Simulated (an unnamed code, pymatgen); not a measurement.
# What cell gives these lines?

Radiation: neutrons of λ = 1.622 Å. One phase. It contains Na and N. Its calculated density is 2.81 g/cm³.

The pattern is calculated, not measured: kinematic powder neutron diffraction, constant wavelength, bound coherent scattering lengths of natural elements, Lorentz factor 1/(sin² θ cos θ), nuclear scattering alone (pymatgen; no thermal factor). Listed are all lines between 0° and 90°.

```tsv
2θ (°)	d (Å)	I
25.670	3.6507	54.2
35.299	2.6749	12.9
44.156	2.1577	88.6
52.756	1.8254	32.4
63.356	1.5443	73.2
65.080	1.5078	9.3
69.528	1.4223	58.6
74.657	1.3374	3.9
80.451	1.2558	36.4
83.586	1.2169	7.9
86.925	1.1790	100.0
```

**Task.** Index the lines, give the cell and say what the absences tell of the space group.

A cell with hexagonal axes accounts for every line: 1/d² = 4(h² + hk + k²)/(3a²) + l²/c². Least squares over the listed lines gives 4/(3a²) = 0.139764 and 1/c² = 0.075031 Å⁻².

```
2θ (°)  1/d² obs  hkl  1/d² calc
25.670   0.07503  001    0.07503
35.299   0.13976  100    0.13976
44.156   0.21480  101    0.21480
52.756   0.30012  002    0.30012
63.356   0.41929  110    0.41929
65.080   0.43989  102    0.43989
69.528   0.49432  111    0.49432
74.657   0.55905  200    0.55906
80.451   0.63409  201    0.63409
83.586   0.67528  003    0.67528
86.925   0.71942  112    0.71942
```

Cell: a = 3.0887 Å, c = 3.6507 Å; volume 30.2 Å³.

In the true structure no condition holds for general hkl: the lattice is primitive. The space group sets no further condition on zones or rows. Absences alone leave P3, P-3, P312, P321, P3m1, P31m, P-31m, P-3m1, P6, P-6, P6/m, P622, P6mm, P-6m2, P-62m and P6/mmm; intensities must choose among them.

The cell's mass is ρV/1.6605 = 51 u, which 1 × NaN2 (51.00 u each) matches.

Structure used (NaN2, P6/mmm (no. 191)):

```csv
site,atom,x,y,z
1a,Na,0,0,0
2d,N,2/3,1/3,1/2
```

The structure is made up (other elements in a known structure type) and was relaxed with DFT (r2SCAN) in that symmetry; it need not be stable.

Wall times of the underlying runs (NaN2), all on 4 threads of Arm Neoverse V2, shared host:

| program | run | level | atoms | k-mesh | cutoff | wall time |
| --- | --- | --- | --- | --- | --- | --- |
| pymatgen | neutron powder pattern | – | – | – | – | 1.2 s |
| unnamed code | cell relaxation | r2SCAN | 3 | 9×9×7 | 500 eV | 7.7 s |

[Logs are printed without paths, hosts, clocks, repeated set-up lines and the standing remarks that a program may print on its own settings, such as how far it seeks lower states.]

[A formula made up here can match a known compound.]
